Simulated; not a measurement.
# Structural relaxation of random alloy of the monoclinic HfO2-TiO2 line, x = 0.5 (96 atoms)

Aim: bring random alloy of the monoclinic HfO2-TiO2 line, x = 0.5 (96 atoms) to a nearby minimum of the energy and see what moves.

Main program and level: unnamed code; Kohn-Sham DFT, PBE, PAW (set soft_2), plane waves.

### Step 1. The structure

The cell holds 96 atoms: 16 Ti, 16 Hf and 64 O. Its edges and angles: a = 10.023 Å, b = 10.120 Å, c = 10.374 Å, α = 90.0°, β = 99.6°, γ = 90.0°. It derives from HfO2 (monoclinic HfO2-TiO2) and TiO2, repeated 2×2×2. Monoclinic HfO2-TiO2: 96 atoms, 16 of 32 Hf sites given to Ti at random, cell and internal coordinates interpolated linearly between the end members (Vegard's rule); not relaxed, displaced by a Gaussian of 0.02 Å. Lattice constants are starting values near those of PBE.

What the set-up can't give: The host structure and its lattice constant were typed by rule, without a check against the phase diagram. No spin–orbit coupling is included, so levels derived from the heavy atoms are approximate.

### Step 2. Single point at the start

A single point comes first, to see the forces before anything moves.

input.yaml

```yaml
crystal:
  lattice:
    - [10.023, 0.0, 0.0]
    - [0.0, 10.1205, 0.0]
    - [-1.73006, 0.0, 10.22872]
  atoms:
    - { symbol: Ti, position: [0.14081, 0.01864, 0.10297] }
    - { symbol: Hf, position: [0.35933, 0.27156, 0.1415] }
    - { symbol: Hf, position: [0.36584, 0.47865, 0.39662] }
    - { symbol: Hf, position: [0.13656, 0.23304, 0.34997] }
    - { symbol: O, position: [0.03674, 0.16524, 0.17572] }
    - { symbol: O, position: [0.46051, 0.41566, 0.07478] }
    - { symbol: O, position: [0.46271, 0.33515, 0.32435] }
    - { symbol: O, position: [0.03945, 0.08578, 0.42448] }
    - { symbol: O, position: [0.22626, 0.37765, 0.23976] }
    - { symbol: O, position: [0.27381, 0.12847, 0.01104] }
    - { symbol: O, position: [0.27389, 0.12022, 0.25866] }
    - { symbol: O, position: [0.22281, 0.36967, 0.48998] }
    - { symbol: Ti, position: [0.13608, 0.02031, 0.60725] }
    - { symbol: Hf, position: [0.36343, 0.26947, 0.64426] }
    - { symbol: Hf, position: [0.36078, 0.48349, 0.8961] }
    - { symbol: Hf, position: [0.13719, 0.23053, 0.85811] }
    - { symbol: O, position: [0.03734, 0.16722, 0.67409] }
    - { symbol: O, position: [0.46218, 0.41374, 0.57582] }
    - { symbol: O, position: [0.46287, 0.33516, 0.82814] }
    - { symbol: O, position: [0.03916, 0.08456, 0.92523] }
    - { symbol: O, position: [0.22317, 0.38148, 0.741] }
    - { symbol: O, position: [0.27488, 0.12997, 0.50985] }
    - { symbol: O, position: [0.2785, 0.124, 0.76427] }
    - { symbol: O, position: [0.22154, 0.36815, 0.98901] }
    - { symbol: Hf, position: [0.13818, 0.52158, 0.10462] }
    - { symbol: Hf, position: [0.35849, 0.76924, 0.14762] }
    - { symbol: Ti, position: [0.36263, 0.98166, 0.39557] }
    - { symbol: Ti, position: [0.13749, 0.73052, 0.3548] }
    - { symbol: O, position: [0.03717, 0.66624, 0.17219] }
    - { symbol: O, position: [0.46413, 0.91624, 0.07871] }
    - { symbol: O, position: [0.46527, 0.83437, 0.32577] }
    - { symbol: O, position: [0.03575, 0.58484, 0.42365] }
    - { symbol: O, position: [0.2236, 0.87909, 0.23879] }
    - { symbol: O, position: [0.27731, 0.62812, 0.01239] }
    - { symbol: O, position: [0.27594, 0.62217, 0.25786] }
    - { symbol: O, position: [0.22452, 0.87246, 0.48814] }
    - { symbol: Hf, position: [0.13676, 0.51991, 0.60132] }
    - { symbol: Ti, position: [0.36259, 0.77152, 0.64432] }
    - { symbol: Hf, position: [0.36294, 0.97756, 0.89592] }
    - { symbol: Hf, position: [0.13466, 0.73237, 0.8548] }
    - { symbol: O, position: [0.03738, 0.66447, 0.67599] }
    - { symbol: O, position: [0.46734, 0.91233, 0.57892] }
    - { symbol: O, position: [0.46584, 0.83467, 0.82416] }
    - { symbol: O, position: [0.03852, 0.58364, 0.92232] }
    - { symbol: O, position: [0.22231, 0.88009, 0.74155] }
    - { symbol: O, position: [0.27387, 0.63003, 0.50776] }
    - { symbol: O, position: [0.27704, 0.62109, 0.75964] }
    - { symbol: O, position: [0.22455, 0.87272, 0.99147] }
    - { symbol: Hf, position: [0.63883, 0.02012, 0.10415] }
    - { symbol: Ti, position: [0.86371, 0.27031, 0.14733] }
    - { symbol: Ti, position: [0.86198, 0.47534, 0.39803] }
    - { symbol: Ti, position: [0.64208, 0.23102, 0.3538] }
    - { symbol: O, position: [0.53673, 0.16576, 0.17353] }
    - { symbol: O, position: [0.96042, 0.41498, 0.07455] }
    - { symbol: O, position: [0.96366, 0.33341, 0.32747] }
    - { symbol: O, position: [0.53672, 0.08595, 0.42392] }
    - { symbol: O, position: [0.72865, 0.37525, 0.23874] }
    - { symbol: O, position: [0.77721, 0.134, 0.00951] }
    - { symbol: O, position: [0.77604, 0.12055, 0.2626] }
    - { symbol: O, position: [0.72382, 0.37234, 0.48937] }
    - { symbol: Hf, position: [0.63538, 0.02047, 0.60498] }
    - { symbol: Ti, position: [0.86462, 0.26963, 0.64479] }
    - { symbol: Ti, position: [0.86347, 0.48063, 0.89655] }
    - { symbol: Hf, position: [0.63773, 0.23244, 0.85472] }
    - { symbol: O, position: [0.54102, 0.1682, 0.67479] }
    - { symbol: O, position: [0.95989, 0.41719, 0.57732] }
    - { symbol: O, position: [0.96448, 0.33606, 0.82572] }
    - { symbol: O, position: [0.5393, 0.08289, 0.92732] }
    - { symbol: O, position: [0.72129, 0.37552, 0.73677] }
    - { symbol: O, position: [0.77438, 0.12679, 0.51382] }
    - { symbol: O, position: [0.77522, 0.11835, 0.76218] }
    - { symbol: O, position: [0.72363, 0.36856, 0.99171] }
    - { symbol: Ti, position: [0.63947, 0.51899, 0.10675] }
    - { symbol: Ti, position: [0.86268, 0.77305, 0.14698] }
    - { symbol: Hf, position: [0.86495, 0.98037, 0.39362] }
    - { symbol: Ti, position: [0.64257, 0.72907, 0.35361] }
    - { symbol: O, position: [0.53568, 0.6656, 0.17397] }
    - { symbol: O, position: [0.96401, 0.91731, 0.08] }
    [... 12 atom lines left out ...]
    - { symbol: O, position: [0.96492, 0.83705, 0.82798] }
    - { symbol: O, position: [0.53847, 0.58227, 0.9218] }
    - { symbol: O, position: [0.72154, 0.88144, 0.7395] }
    - { symbol: O, position: [0.77815, 0.62745, 0.50914] }
    - { symbol: O, position: [0.77571, 0.62282, 0.76012] }
    - { symbol: O, position: [0.72498, 0.87103, 0.99035] }
kpoints:
  mp_grid: { grid: [2, 2, 2] }
hamiltonian:
  xc: pbe
scf:
  occupations: { method: fermi_dirac, width: 0.025 }
output:
  forces: true
```

Run with:

```sh
$ dft run input.yaml --threads 6 --pin off --max-ram 102400MiB --backend cuda --events-out ev --progress --plain --runs-dir out
```

Numbers of over 12 decimals in the logs are rounded to 6 here.

Output:

```text
Engine: dft, x86_64-unknown-linux-gnu
Pseudopotentials: kind: paw
Pseudopotential: Ti, paw, valence charge 12, recommended cutoff 420 eV (normal), Ti.paw
Pseudopotential: Hf, paw, valence charge 26, recommended cutoff 420 eV (normal), Hf.paw
Pseudopotential: O, paw, valence charge 6, recommended cutoff 420 eV (normal), O.paw
[... 5 lines on functional and potentials left out ...]
concurrent solve slots: 4 of 6 are kept, ahead of what memory takes: no pass of the eigensolver takes more rounds on 4
device memory: the entry about to start is reckoned to put 16.7 GiB on a device that reports 65.2 GiB free
GPU FFT provider: cuFFT
GPU libraries: cuBLAS 13.8.2, cuFFT 12.4.0, cuSOLVER 12.3.4
Crystal: 96 atoms, lattice volume = 1037.579 Å³
Basis set: ecut = 420 eV, 20281 PW (Γ), exchange–correlation on 144×144×144 points (8 copies of the dense FFT grid, shifted against one another)
Bands: 592, of which v1, the nominal top of the filled ones, is band 496 counted from 1 (495 counted from 0)
Symmetry: 1 space group operations
Space group: P1 (ITA 1), of the structure as read, at distance tolerance 1.0e-4 Å
k-points: 8
[... 7 lines on functional and potentials left out ...]
Initial density: superposition of atomic densities (neutral atoms: chi_scale 0, normalization atom), corrected by the library's trained network
Initial wavefunctions: pseudopotential atomic-orbital guess
GPU buffer pool allocated for 373248 grid points (all kernels)
GPU transforms: local potential and band sums: pruned to the plane-wave sphere, on 72×72×72
Functional: x = pbe(κ = 0.804, μ = 0.219515), c = pbe(β = 0.066725)
SCF iter   1: F=—  HF=-327995.896475 eV  |F-HF|=—  |Δ(HF+E_count)|=         —  Δρ=5.91e-3  dr2=3.25e-1  ethr=1.77e-3  ⟨swp⟩=5.0  Hψ=14616  notcnv=0  defer=417
preconditioner: auto → Resta (q_TF=auto, 2.708 Å⁻¹)  ε∞=5.8  [insulator: Δε(μ)=2.116 eV  Ē_g=16.112 eV  σ=0.025 eV  W_gap=1.00  n_scr=344 (ndim 8)  ℏωp=35.1 eV  f_vac=0.053  D(μ)=0.00/eV (n_scr^D=0)  ε∞_Penn≈5.8]
SCF iter   2: F=—  HF=-327995.873476 eV  |F-HF|=—  |Δ(HF+E_count)|=   2.30e-2  Δρ=3.63e-3  dr2=1.05e-1  ethr=3.28e-5  ⟨swp⟩=2.0  Hψ=8458  notcnv=0  defer=673
SCF iter   3: F=—  HF=-327995.871747 eV  |F-HF|=—  |Δ(HF+E_count)|=   1.73e-3  Δρ=1.73e-3  dr2=2.05e-2  ethr=1.06e-5  ⟨swp⟩=3.0  Hψ=6547  notcnv=0  defer=537
automatic band count: iteration 3 solves 575 bands in place of 592: the levels show a gap, and the empty bands left out lie too high to hold charge; the band table lists the bands solved (type scf.n_extra_bands for more)
SCF iter   4: F=—  HF=-327995.881027 eV  |F-HF|=—  |Δ(HF+E_count)|=   9.28e-3  Δρ=7.54e-4  dr2=6.93e-3  ethr=2.07e-6  ⟨swp⟩=2.0  Hψ=5681  notcnv=0  defer=537
SCF iter   5: F=—  HF=-327995.869606 eV  |F-HF|=—  |Δ(HF+E_count)|=   1.14e-2  Δρ=1.97e-4  dr2=4.84e-4  ethr=6.99e-7  ⟨swp⟩=2.0  Hψ=5586  notcnv=0  defer=537
SCF iter   6: F=—  HF=-327995.869701 eV  |F-HF|=—  |Δ(HF+E_count)|=   9.50e-5  Δρ=1.18e-4  dr2=1.43e-4  ethr=4.88e-8  ⟨swp⟩=2.0  Hψ=6859  notcnv=0  defer=537
SCF iter   7: F=—  HF=-327995.877357 eV  |F-HF|=—  |Δ(HF+E_count)|=   7.66e-3  Δρ=4.74e-5  dr2=2.46e-5  ethr=1.45e-8  ⟨swp⟩=2.0  Hψ=7380  notcnv=0  defer=537
SCF iter   8: F=—  HF=-327995.877441 eV  |F-HF|=—  |Δ(HF+E_count)|=   8.42e-5  Δρ=2.10e-5  dr2=5.09e-6  ethr=2.48e-9  ⟨swp⟩=2.0  Hψ=7831  notcnv=0  defer=537
SCF iter   9: F=—  HF=-327995.877443 eV  |F-HF|=—  |Δ(HF+E_count)|=   1.48e-6  Δρ=9.99e-6  dr2=1.05e-6  ethr=5.13e-10  ⟨swp⟩=2.0  Hψ=7967  notcnv=0  defer=537
SCF iter  10: F=—  HF=-327995.877443 eV  |F-HF|=—  |Δ(HF+E_count)|=   6.37e-7  Δρ=7.12e-6  dr2=5.90e-7  ethr=1.06e-10  ⟨swp⟩=2.0  Hψ=6997  notcnv=0  defer=537
SCF iter  11: F=-327995.877443 eV  HF=-327995.877443 eV  |F-HF|=3.70e-8  |Δ(HF+E_count)|=   1.52e-8  Δρ=2.73e-6  dr2=8.61e-8  ethr=1.01e-11  ⟨swp⟩=2.0  Hψ=15491  notcnv=0
SCF 1 converged in 11 iterations: F = -327995.877443 eV  dr2 = 8.61e-8
  greatest PAW one-centre occupation: 0.999 electrons in one spin orbital (limit 2), on the Ti atom at site 50 (counted from 0), in its partial waves of l = 0
SCF converged after 11 iterations
Free energy (F): -327995.877443 eV
Harris-Foulkes:  -327995.877443 eV  (|F-HF|=3.70e-8)
Internal energy: -327995.877443 eV  (E = F + TS)
E sigma→0 (E₀):  -327995.877443 eV
Fermi energy:    13.090580 eV
--- Per-component energies (eV) ---
  E_band       = -3097.795179
  E_kinetic    = 22339.344143
  E_local      = -135495.782544  (includes V_loc(G=0)·N_el)
  E_nonlocal   = -16757.669637
  E_hartree    = 60641.141210
  E_xc         = -11114.541755
  E_vxc        = -12279.608484  (∫ρ·V_xc dr)
  E_paw        = -137685.423148  (= ΣΔE_a)
  E_vpaw       = 17813.501152  (= ΣTr[D̂ρ^β])
  E_aug_tail   = 0.159814  (compensation charges beyond the density's cutoff)
  E_ewald      = -109923.105526
  E_smearing   = -0.000000  (= −TS)
  E_closure    = -0.000000  (closes the sum)
  Σ components = -327995.877443   (vs F -327995.877443, Δ=0.00e0)
--- Forces (eV/Å), atoms counted from 1 ---
  atom   1  Ti    -0.53257060     0.63725056     0.39413657
  atom   2  Hf     0.39749094    -0.96298528     0.93050825
  atom   3  Hf    -1.36706572     0.36859125    -0.57215124
  atom   4  Hf     1.19656687    -0.92315794     1.39301401
  atom   5  O     -0.96053555    -0.50696339    -1.90883013
  atom   6  O      2.37320385     1.43621640     0.77869312
  atom   7  O      2.31794763    -1.42913893     0.52685389
  atom   8  O     -0.49587115    -0.99265468     0.98207577
  atom   9  O     -0.65659473     0.45460919    -0.28229590
  atom  10  O     -0.09739728    -0.95143895     0.43217477
  atom  11  O      0.63383934    -1.39057432     0.27929774
  atom  12  O     -0.17013873     0.48178446    -0.01685301
  atom  13  Ti    -0.03159020     0.75443774    -0.69099391
  atom  14  Hf    -1.20111538    -0.53799789     0.68044764
[...]
atom  95  O     -0.09520552    -0.09770599     0.35278346
  atom  96  O     -0.19832499    -1.28763241    -0.35246236
  max |Σ_I F_I| component: 9.84e-5 eV/Å
```

Wall time 6.9 s (1 × NVIDIA H100 80GB HBM3 with 6 threads of AMD EPYC 7R13 (Zen 3), shared host); peak memory 1.4 GiB; 11 s of CPU time.

The column dr2 measures how far the density is from self-consistency, as an energy; F and HF (Harris–Foulkes) agree once it is small.

That memory is the host's; the program planned up to 16.7 GiB on the GPU.

The run gave:

```yaml
free_energy: -327995.8774 eV
free_energy_per_atom: -3416.6237 eV/atom
scf_cycles: 11
r_m_s_force_component: 0.8433 eV/Å
longest_force: 2.962 eV/Å
fermi_energy: 13.09 eV
```

The r.m.s. force component of 0.84 eV/Å sets the starting point.

Neighbours are counted within 2.82 Å (O-Hf), 2.64 Å (O-Ti).

Length of the force by element and coordination:

| element | coordination | atoms | mean length of the force (eV/Å) | spread | least | most |
| --- | --- | --- | --- | --- | --- | --- |
| Hf | all | 16 | 1.18 | 0.350 | 0.667 | 2.06 |
| O | all | 64 | 1.48 | 0.689 | 0.201 | 2.96 |
| O | 3 | 32 | 1.82 | 0.687 | 0.232 | 2.96 |
| O | 4 | 32 | 1.14 | 0.496 | 0.201 | 1.94 |
| Ti | all | 16 | 0.770 | 0.250 | 0.269 | 1.23 |

(Part 1 of 4 ends here.)

[Logs are printed without paths, hosts, clocks, repeated set-up lines and the standing remarks that a program may print on its own settings, such as how far it seeks lower states.]

[Hosts, paths, dates, database ids (printed as entryN), source tags and the programs' standing remarks are cut or masked in the printed files.]
